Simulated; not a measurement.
# Scatterers in a linear C chain

Wanted: T(E), conductance and thermopower of the chain with each of a few defects.

Method: DFT PBE, plane waves, PAW; relaxation of a chain's period, in the first sound run; inputs show where later runs differ.

This is a report of a sequence of runs, with most program output left out.

## 1. Set-up

The cell holds 1 atom: 1 C. Cell: a = 7.500 Å, b = 7.500 Å, c = 1.414 Å, α = 90.0°, β = 90.0°, γ = 90.0°. Vacuum lies along a and b. The structure's axis is c.

## 2. Relaxing the period

Band widths follow the bond lengths, so the chain is relaxed first. The atoms and the third cell vector are free; the box across stays fixed as vacuum. Moments are seeded so that a magnetic state can form if it lies lower. A Fermi-Dirac smearing is set since the result may be a metal. The pressure printed is a third of the stress's trace over the whole box, vacuum included; only the stress along the axis is relaxed.

Input file input.yaml:

```yaml
crystal:
  lattice:
    - [7.5, 0.0, 0.0]
    - [0.0, 7.5, 0.0]
    - [0.0, 0.0, 1.4136]
  atoms:
    - { symbol: C, position: [0.5, 0.5, 0.0], spin: 0.3 }
magnetization:
  spin_polarized: true
kpoints:
  mp_grid: { grid: [1, 1, 57] }
scf:
  occupations: { method: fermi_dirac, width: 0.05 }
hamiltonian:
  xc: pbe
relax:
  cell: { fix: [a, b, alpha, beta, gamma] }
  max_steps: 60
```

Run with:

```bash
> dft run input.yaml --threads 4 --pin off --max-ram 8192MiB --backend cpu --events-out ev --progress --plain --runs-dir out
```

Wall time 8 s (4 threads of Intel Xeon Platinum 8488C (Sapphire Rapids), shared host); peak memory 0.36 GiB.

Step by step:

```csv
step,energy less that of the first step (eV),largest force component (eV/Å),pressure (GPa),volume (Å³)
1,0.0000,0.0000,-6.62,79.52
2,-0.3864,0.0000,-3.76,75.64
3,-0.5166,0.0000,0.53,71.76
4,-0.5183,0.0000,0.01,72.16
5*,-0.5170,0.0000,-0.02,72.16
6,-0.5170,0.0000,0.01,72.14
7*,-0.5170,0.0000,0.01,72.14
```

Relaxation steps marked * repeat the geometry before them on a plane-wave basis chosen anew for their cell, so energy and pressure can jump there.

```csv
cell as run,before,after,change
c (Å),1.414,1.283,-9.3 %
```

Final coordinates:

```xyz
1
Lattice="7.5000 0.0000 0.0000 0.0000 7.5000 0.0000 0.0000 0.0000 1.2825" Properties=species:S:1:pos:R:3
C     3.7500    3.7500    0.0000
```

This step gave:

| Property | Result |
| --- | --- |
| energy at zero smearing | -249.9572 eV |
| cell length along the wire | 1.283 Å |

The cell's length comes to 1.283 Å with no moment.

## 3. Bands of the perfect wire

This step: DFT PBE, plane waves, PAW; channels and complex bands of a perfect chain.

At the relaxed period the Bloch states of the perfect chain are found at each energy: those that move forward count the open channels, and those that decay describe how a disturbance dies away inside the wire itself. An energy step of 0.035 eV is under the 0.039 eV that the program asks for its thermal average at 300 K.

Input file input.yaml:

```yaml
crystal:
  lattice:
    - [7.5, 0.0, 0.0]
    - [0.0, 7.5, 0.0]
    - [0.0, 0.0, 1.2825155506]
  atoms:
    - { symbol: C, position: [0.5, 0.5, 0.0] }
kpoints:
  mp_grid: { grid: [1, 1, 63] }
scf:
  occupations: { method: fermi_dirac, width: 0.05 }
hamiltonian:
  xc: pbe
output:
  transmission:
    e_range: [-2, 2]
    de: 0.035
    kmesh: [1, 1]
    reduced_basis: true
    leads: [[0, 0]]
```

Wall time 3.4 s (4 threads); peak memory 0.39 GiB; 10 s of CPU time.

This step gave:

| Item | Value |
| --- | --- |
| energy at zero smearing | -249.9578 eV |
| channels at the energy nearest the Fermi level, one spin | 2 |
| conductance of the lead as this run defines it | 2.000 G₀ |
| band gap | 0 eV |

The open channels of the lead, one spin stays at 2 for energy from -2 to 1.99 eV.

The slowest values at each energy, most degenerate partners merged, listed up to 1.5 1/Å. Table of Im kz of the slowest decaying states by energy, zero at the Fermi level:

```csv
energy (eV),decay 1 (Å⁻¹),decay 2 (Å⁻¹),decay 3 (Å⁻¹),decay 4 (Å⁻¹)
-2.0000,0.866,1.27,1.47,-
-1.7550,0.868,1.24,1.44,1.49
-1.5100,0.869,1.22,1.42,1.47
-1.2650,0.870,1.19,1.40,1.45
-0.9850,0.870,1.16,1.37,1.42
-0.7400,0.869,1.13,1.35,1.40
-0.4950,0.867,1.10,1.32,1.38
-0.2500,0.865,1.07,1.30,1.35
-0.0050,0.863,1.04,1.27,1.33
0.2400,0.860,1.00,1.25,1.30
0.4850,0.856,0.970,1.22,1.28
0.7650,0.851,0.930,1.19,1.25
1.0100,0.846,0.894,1.17,1.22
1.2550,0.840,0.856,1.14,1.20
1.5000,0.817,0.833,1.11,1.17
1.7450,0.775,0.826,1.08,1.14
```

By hand: the program gives 2.7549 × 10^14 S/m² over the cell's cross-section of 56.25 Å² = 5.625 × 10^-19 m², so one cell conducts 1.550 × 10^-4 S. Divided by G0 = 2e²/h = 7.748 × 10^-5 S this is 2.00 G0, a resistance of 6.45 kΩ.

At the computed energy nearest the Fermi level there are 2 channels a spin, and the thermal average gives 2.00 G₀.

## 4. Relaxation of the scattering region, 16 atoms, spin collinear, defect one C replaced by Mo

This step: DFT PBE, plane waves, PAW; relaxation of a junction in a chain, ends held.

System of this step: linear C chain, one C replaced by Mo. The cell holds 16 atoms: 15 C and 1 Mo. Cell: a = 7.500 Å, b = 7.500 Å, c = 21.924 Å, α = 90.0°, β = 90.0°, γ = 90.0°. Regions: held atoms, 7 atoms (7 C); free atoms, 9 atoms (8 C and 1 Mo). Vacuum lies along a and b. The structure's axis is c.

9 atoms at the defect are free to relax, while 7 stay where the perfect chain has them, so that the ends still repeat as a lead.

Input file input.yaml:

```yaml
crystal:
  lattice:
    - [7.5, 0.0, 0.0]
    - [0.0, 7.5, 0.0]
    - [0.0, 0.0, 21.9242488094]
  atoms:
    - { symbol: C, position: [0.5, 0.5, 0.0] }
    - { symbol: C, position: [0.5, 0.5, 0.058497582] }
    - { symbol: C, position: [0.5, 0.5, 0.116995165] }
    - { symbol: C, position: [0.5, 0.5, 0.175492747] }
    - { symbol: C, position: [0.5, 0.5, 0.233990329] }
    - { symbol: C, position: [0.5, 0.5, 0.292487912] }
    - { symbol: C, position: [0.5, 0.5, 0.350985494] }
    - { symbol: C, position: [0.5, 0.5, 0.409483077] }
    - { symbol: Mo, position: [0.5, 0.5, 0.5], spin: 3.0 }
    - { symbol: C, position: [0.5, 0.5, 0.590516923] }
    - { symbol: C, position: [0.5, 0.5, 0.649014506] }
    - { symbol: C, position: [0.5, 0.5, 0.707512088] }
    - { symbol: C, position: [0.5, 0.5, 0.766009671] }
    - { symbol: C, position: [0.5, 0.5, 0.824507253] }
    - { symbol: C, position: [0.5, 0.5, 0.883004835] }
    - { symbol: C, position: [0.5, 0.5, 0.941502418] }
magnetization:
  spin_polarized: true
kpoints:
  mp_grid: { grid: [1, 1, 3] }
scf:
  occupations: { method: fermi_dirac, width: 0.05 }
hamiltonian:
  xc: pbe
relax:
  constraints: [{ sites: [0, 1, 2, 3, 13, 14, 15] }]
  f_tol: 0.03
  max_steps: 40
```

The job ended after 24 s (4 threads; peak memory 1.9 GiB; 84 s of CPU time).

Step by step:

```csv
step,energy less that of the first step (eV),largest force component (eV/Å)
1,0.0000,1.4760
2,-0.0344,0.5161
3,-0.0392,0.0320
4,-0.0392,0.0046
```

The run keeps the 16 symmetry operations that it works with, so distortions that break them were not tested.

The atoms that moved most (Å):

```csv
atom,dx,dy,dz,length
C8,0.000,0.000,-0.023,0.023
C10,0.000,0.000,0.023,0.023
C6,0.000,0.000,-0.021,0.021
C12,0.000,0.000,0.021,0.021
C7,0.000,0.000,-0.012,0.012
C11,0.000,0.000,0.012,0.012
```

Final coordinates:

```cif
data_structure
_symmetry_space_group_name_H-M 'P 1'
_symmetry_Int_Tables_number 1
_cell_length_a 7.5000
_cell_length_b 7.5000
_cell_length_c 21.9242
_cell_angle_alpha 90.000
_cell_angle_beta 90.000
_cell_angle_gamma 90.000
_cell_volume 1233.24
loop_
_atom_site_label
_atom_site_type_symbol
_atom_site_fract_x
_atom_site_fract_y
_atom_site_fract_z
_atom_site_occupancy
C1 C 0.50000 0.50000 0.00000 1
C2 C 0.50000 0.50000 0.05850 1
C3 C 0.50000 0.50000 0.11700 1
C4 C 0.50000 0.50000 0.17549 1
C5 C 0.50000 0.50000 0.23389 1
C6 C 0.50000 0.50000 0.29154 1
C7 C 0.50000 0.50000 0.35044 1
C8 C 0.50000 0.50000 0.40843 1
Mo9 Mo 0.50000 0.50000 0.50000 1
C10 C 0.50000 0.50000 0.59157 1
C11 C 0.50000 0.50000 0.64956 1
C12 C 0.50000 0.50000 0.70846 1
C13 C 0.50000 0.50000 0.76611 1
C14 C 0.50000 0.50000 0.82451 1
C15 C 0.50000 0.50000 0.88300 1
C16 C 0.50000 0.50000 0.94150 1
```

Numbers from this step:

| Property | Result |
| --- | --- |
| energy at zero smearing | -8699.9520 eV |
| total moment | 3.690 μB |
| absolute moment | 4.505 μB |

Site moment by atom:

```csv
atom,site moment (μB)
C1,0.02
C2,-0.01
C3,0.02
C4,-0.01
C5,0.02
C6,-0.02
C7,0.02
C8,-0.04
Mo9,1.62
C10,-0.04
C11,0.02
C12,-0.02
C13,0.02
C14,-0.01
C15,0.02
C16,-0.01
```

The largest force component on a free atom ends at 0.005 eV/Å, under the limit of 0.03. Mo ends nearest to C at 2.01 Å and C at 2.01 Å; its sphere holds +1.62 μB.

## 5. Transmission between the leads, 16 atoms, spin collinear

This step: DFT PBE, plane waves, PAW; transmission of a junction in a chain.

The cell is now read as a scatterer between two semi-infinite leads, named by two sites one period apart. The scattering states in its self-consistent potential are matched to the leads' states at each energy. One point across is taken, as for a wire in vacuum.

Input file input.yaml:

```yaml
crystal:
  lattice:
    - [7.5, 0.0, 0.0]
    - [0.0, 7.5, 0.0]
    - [0.0, 0.0, 21.9242488094]
  atoms:
    - { symbol: C, position: [0.5, 0.5, 0.0] }
    - { symbol: C, position: [0.5, 0.5, 0.058497582] }
    - { symbol: C, position: [0.5, 0.5, 0.116995165] }
    - { symbol: C, position: [0.5, 0.5, 0.175492747] }
    - { symbol: C, position: [0.5, 0.5, 0.2338931385] }
    - { symbol: C, position: [0.5, 0.5, 0.291540357] }
    - { symbol: C, position: [0.5, 0.5, 0.3504413189] }
    - { symbol: C, position: [0.5, 0.5, 0.4084349271] }
    - { symbol: Mo, position: [0.5, 0.5, 0.5], spin: 1.62 }
    - { symbol: C, position: [0.5, 0.5, 0.5915650729] }
    - { symbol: C, position: [0.5, 0.5, 0.6495586811] }
    - { symbol: C, position: [0.5, 0.5, 0.708459643] }
    - { symbol: C, position: [0.5, 0.5, 0.7661068615] }
    - { symbol: C, position: [0.5, 0.5, 0.824507253] }
    - { symbol: C, position: [0.5, 0.5, 0.883004835] }
    - { symbol: C, position: [0.5, 0.5, 0.941502418] }
magnetization:
  spin_polarized: true
kpoints:
  mp_grid: { grid: [1, 1, 6] }
scf:
  occupations: { method: fermi_dirac, width: 0.05 }
hamiltonian:
  xc: pbe
output:
  transmission:
    e_range: [-2, 2]
    de: 0.035
    kmesh: [1, 1]
    reduced_basis: true
    leads: [[15, 0]]
  dos: { projected: true, e_range: [-4, 3] }
  write_potential: true
  write_density: true
  volumetric_format: npy
  elf: true
```

Wall time 63 s (4 threads); peak memory 2.2 GiB.

This step gave:

```
energy at zero smearing                                       : -8699.9578 eV
total moment                                                  : 3.226 μB
absolute moment                                               : 4.735 μB
transmission at the energy nearest the Fermi level, spin up   : 1.880
transmission at the energy nearest the Fermi level, spin down : 0.7075
channels at the energy nearest the Fermi level, spin up       : 2
channels at the energy nearest the Fermi level, spin down     : 2
step of the lead's Hamiltonian                                : 41.2 meV
conductance of the junction                                   : 1.293 G₀
```

The transmission by energy, zero at the Fermi level:

```csv
energy (eV),spin up,spin down
-2.000,0.837,0.183
-1.790,0.982,0.225
-1.615,1.11,0.269
-1.405,1.27,0.332
-1.195,1.45,0.401
-0.985,1.66,0.469
-0.810,1.82,0.521
-0.600,1.96,0.573
-0.425,2.00,0.610
-0.390,2.00,0.618
-0.215,1.97,0.655
-0.005,1.88,0.708
0.205,1.78,0.779
0.415,1.71,0.880
0.590,1.66,0.993
0.800,1.62,1.17
1.010,1.59,1.38
1.185,1.57,1.57
1.395,1.56,1.77
1.605,1.54,1.92
1.815,1.52,1.99
```

The open channels of the lead by energy, zero at the Fermi level:

```csv
energy (eV),spin up,spin down
-2.00,2,2
-1.90,2,2
-1.79,2,2
-1.69,2,2
-1.58,2,2
-1.48,2,2
-1.37,2,2
-1.23,2,2
-1.12,2,2
-1.02,2,2
-0.92,2,2
-0.81,2,2
-0.70,2,2
-0.60,2,2
-0.49,2,2
-0.39,2,2
-0.28,2,2
-0.18,2,2
-0.07,2,2
-0.01,2,2
0.07,2,2
0.17,2,2
0.28,2,2
0.38,2,2
0.48,2,2
0.59,2,2
0.69,2,2
0.80,2,2
0.91,2,2
1.01,2,2
1.11,2,2
1.22,2,2
1.36,2,2
1.47,2,2
1.57,2,2
1.68,2,2
1.78,2,2
1.89,2,2
1.99,2,2
```

Projected DOS an atom over height of the atomic layer and energy from the Fermi level. Layers: C C C C C C C C Mo C C C C C C C (hydrogen named only where alone); broadened by a Gaussian of 0.15 eV, since few k-points sample the long cell.

Ten even steps from '_' (0.00 states/eV) to '@' (5.93 states/eV), each cell a mean:
```
________________________________
________________..______________
________________..______________
________________________________
________________________________
________________::______________
________________##______________
________________@@______________
________________==______________
________________________________
..____________..__..____________
________________..______________
________________________________
________________________________
__..____..____..__..____..____..
________________________________
______________..__..____________
..____..____..==__==..____..____
..____..____....__....____..____
________________________________
____..____....______....____..__
__....____....______....____....
```
Columns: height of the atomic layer (Å) from 0 to 20.6 (not evenly spaced); rows upwards: energy from the Fermi level (eV) from -3.98 to 1.47.

Site moment by atom:

```csv
atom,site moment (μB)
C1,0.02
C2,-0.03
C3,0.02
C4,-0.03
C5,0.02
C6,-0.03
C7,0.02
C8,-0.05
Mo9,1.59
C10,-0.05
C11,0.02
C12,-0.03
C13,0.02
C14,-0.03
C15,0.02
C16,-0.03
```

Spin density in the ca plane at fractional y = 0.500, with atoms of C and Mo within 0.2 Å of it.

Values in e/Å³, 11 rows by 16 columns, each cell a mean:
```
 0.00  0.00  0.00  0.00  0.00  0.00  0.00  0.00  0.00  0.00  0.00  0.00  0.00  0.00  0.00  0.00
 0.00  0.00  0.00  0.00  0.00  0.00  0.00  0.00  0.00  0.00  0.00  0.00  0.00  0.00  0.00  0.00
 0.00  0.00  0.00  0.00  0.00  0.00  0.00  0.00  0.01  0.02  0.00  0.00  0.00  0.00  0.00  0.00
 0.00  0.00  0.00  0.00  0.00  0.00  0.00  0.00  0.08  0.13  0.02  0.00  0.00  0.00  0.00  0.00
 0.01 -0.01 -0.01  0.01 -0.03  0.01 -0.01 -0.03  0.25  0.47  0.02 -0.03  0.02 -0.02  0.00  0.01
 0.02  0.00 -0.02  0.02 -0.03  0.02  0.00 -0.05  0.30  0.52  0.01 -0.04  0.03 -0.03  0.01  0.01
 0.01  0.00 -0.01  0.01 -0.02  0.01 -0.01 -0.02  0.21  0.39  0.02 -0.02  0.01 -0.01  0.00  0.00
 0.00  0.00  0.00  0.00  0.00  0.00  0.00  0.00  0.05  0.08  0.01  0.00  0.00  0.00  0.00  0.00
 0.00  0.00  0.00  0.00  0.00  0.00  0.00  0.00  0.01  0.01  0.00  0.00  0.00  0.00  0.00  0.00
 0.00  0.00  0.00  0.00  0.00  0.00  0.00  0.00  0.00  0.00  0.00  0.00  0.00  0.00  0.00  0.00
 0.00  0.00  0.00  0.00  0.00  0.00  0.00  0.00  0.00  0.00  0.00  0.00  0.00  0.00  0.00  0.00
```
Columns run along c (16.0 Å, from fractional 0.09 to 0.82 of the cell), rows up along a (7.5 Å). Atoms in or near the plane, at fractional coordinates: C at (0.12, 0.50), C at (0.18, 0.50), C at (0.23, 0.50), C at (0.29, 0.50), C at (0.35, 0.50), C at (0.41, 0.50), Mo at (0.50, 0.50), C at (0.59, 0.50), C at (0.65, 0.50), C at (0.71, 0.50), C at (0.77, 0.50).

ELF in the ca plane at fractional y = 0.500, with atoms of C and Mo within 0.2 Å of it. It is the smooth field of the valence electrons, not physical close to the nuclei.

Ten even steps from '0' (0.00) to '9' (0.87), each cell a mean:
```
00000000000000000000000123100000000000000000
00000000000000000000000122110000000000000000
00000000000000000000001122210000000000000000
00000000000000000000001222211000000000000000
00000000000000000001112233322111000000000000
22222222222222122223332333323432222122222222
55555555555555445555763244324765555445555555
87788778778877877877883367426987887777787788
97689679768967976995894588736967976995797699
95179239517814951891594764847925941881594288
96389459638936963893794676846946963883695398
98789779878978987987983478636987987887898788
66666666667766666766873245325876666666676666
33333333333333333334543234323543333333333333
11111111111111111111222333322221111111111111
00000000000000000000011232221100000000000000
00000000000000000000001122210000000000000000
00000000000000000000000122110000000000000000
00000000000000000000000122100000000000000000
00000000000000000000000122100000000000000000
```
Columns run along c (16.0 Å, from fractional 0.09 to 0.82 of the cell), rows up along a (7.5 Å). Atoms in or near the plane, at fractional coordinates: C at (0.12, 0.50), C at (0.18, 0.50), C at (0.23, 0.50), C at (0.29, 0.50), C at (0.35, 0.50), C at (0.41, 0.50), Mo at (0.50, 0.50), C at (0.59, 0.50), C at (0.65, 0.50), C at (0.71, 0.50), C at (0.77, 0.50).

Electrostatic potential energy in the ca plane at fractional y = 0.500, with atoms of C and Mo within 0.2 Å of it. With pseudopotentials it is smooth inside the atoms' cores, unlike the true potential.

Values in eV, 11 rows by 16 columns, each cell a mean:
```
  2   2   2   2   2   2   2   2   1   1   1   2   2   2   2   2
  2   2   2   2   2   2   2   2   1   1   1   2   2   2   2   2
  1   1   1   1   1   2   2   2   0   0   1   2   2   1   1   1
  0   0   0   0   0   0   0   0  -4  -6   0   0   0   0   0   0
-22 -21 -23 -26 -25 -22 -20 -20 -28 -44 -13 -22 -25 -25 -22 -21
-52 -50 -52 -59 -57 -51 -50 -48 -44 -63 -29 -53 -59 -56 -51 -50
-11 -10 -11 -12 -12 -10  -9  -9 -18 -30  -7 -10 -12 -12 -10 -10
  1   1   1   1   1   1   1   1  -2  -3   1   1   1   1   1   1
  1   1   1   2   2   2   2   2   1   1   1   2   2   2   2   1
  2   2   2   2   2   2   2   2   1   1   1   2   2   2   2   2
  2   2   2   2   2   2   2   2   1   1   1   2   2   2   2   2
```
Columns run along c (16.0 Å, from fractional 0.09 to 0.82 of the cell; values clipped at the 3rd and 97th percentile), rows up along a (7.5 Å). Atoms in or near the plane, at fractional coordinates: C at (0.12, 0.50), C at (0.18, 0.50), C at (0.23, 0.50), C at (0.29, 0.50), C at (0.35, 0.50), C at (0.41, 0.50), Mo at (0.50, 0.50), C at (0.59, 0.50), C at (0.65, 0.50), C at (0.71, 0.50), C at (0.77, 0.50).

By hand: the program gives 1.7816 × 10^14 S/m² over the cell's cross-section of 56.25 Å² = 5.625 × 10^-19 m², so one cell conducts 1.002 × 10^-4 S. Divided by G0 = 2e²/h = 7.748 × 10^-5 S this is 1.29 G0, a resistance of 9.98 kΩ.

The conductance is 1.29 G₀, with 2 spin-up and 2 spin-down channels open in the lead. The lead's Hamiltonian steps by 41.2 meV, which the program calls too much for a lead.

[end of part 1 of 3]

[Logs are printed without paths, hosts, clocks, repeated set-up lines and the standing remarks that a program may print on its own settings, such as how far it seeks lower states.]

[Hosts, paths, dates, database ids (printed as entryN), source tags and the programs' standing remarks are cut or masked in the printed files.]
